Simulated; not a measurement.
# Calculated records

Some values are withheld and marked by numbers in brackets.

The Zr2N(OH)2 MXene monolayer between two gates. The cell holds 7 atoms: 2 H, 2 O, 2 Zr and 1 N. Cell: a = 3.210 Å, b = 3.210 Å, c = 43.986 Å, α = 90.0°, β = 90.0°, γ = 120.0°. Vacuum lies along c. The calculation used plane-wave DFT, LDA, built-in PAW (and 1 further level or step), with cutoff 420 eV, 42×42×1 k-mesh, Fermi-Dirac occupations, smearing width 0.05 eV, 1 layers, stack Zr2N(OH)2 MXene monolayer, gates two, alike, added electrons 0, PAW set soft 2, distance from the layer to a gate 4 Å in one of its runs. The gap with uncharged gates is none. The gate voltage at 15×10¹³ holes per cm² is [1] and the gate voltage at 15×10¹³ electrons per cm² is +3.22 V. The total capacitance near 11.5×10¹³ holes per cm² are 6.25 µF/cm². It took 10 runs, 15 min in all on 4 threads of Arm Neoverse V1, shared host (the runs of this entry). The program's warnings: xc potential rough in thin density. The first relaxation ran with spin and lost its moment, and the later runs have none; other magnetic states were not tried. Spin-orbit coupling is left out. The MXene's terminations sit over the metal atoms of its far layer; the site over carbon or nitrogen, which some compounds prefer, was not run.

```xyz
7
Lattice="3.2097 0.0000 0.0000 -1.6049 2.7797 0.0000 0.0000 0.0000 43.9858" Properties=species:S:1:pos:R:3
H     0.0000    1.8531   18.5000
O     0.0000    1.8531   19.4815
Zr    1.6049    0.9266   20.7903
N     0.0000    0.0000   21.9929
Zr    0.0000    1.8531   23.1955
O     1.6049    0.9266   24.5043
H     1.6049    0.9266   25.4858
```

**Question.** What are the withheld values?

[1] gate voltage at 15×10¹³ holes per cm² (Zr2N(OH)2 MXene monolayer): -3.59 V. Putting 15×10¹³ holes per cm² on the layer takes -3.59 V on the gates; how far the Fermi level moves against the bands is taken for single layers without spin and with an even electron count alone.

[Logs are printed without paths, hosts, clocks, repeated set-up lines and the standing remarks that a program may print on its own settings, such as how far it seeks lower states.]

[Hosts, paths, dates, database ids (printed as entryN), source tags and the programs' standing remarks are cut or masked in the printed files.]

[Maps of the electrostatic potential energy from the program leave out the sawtooth potential of an applied field or a dipole correction, so their vacuum need not be flat; planar profiles and work functions include it.]
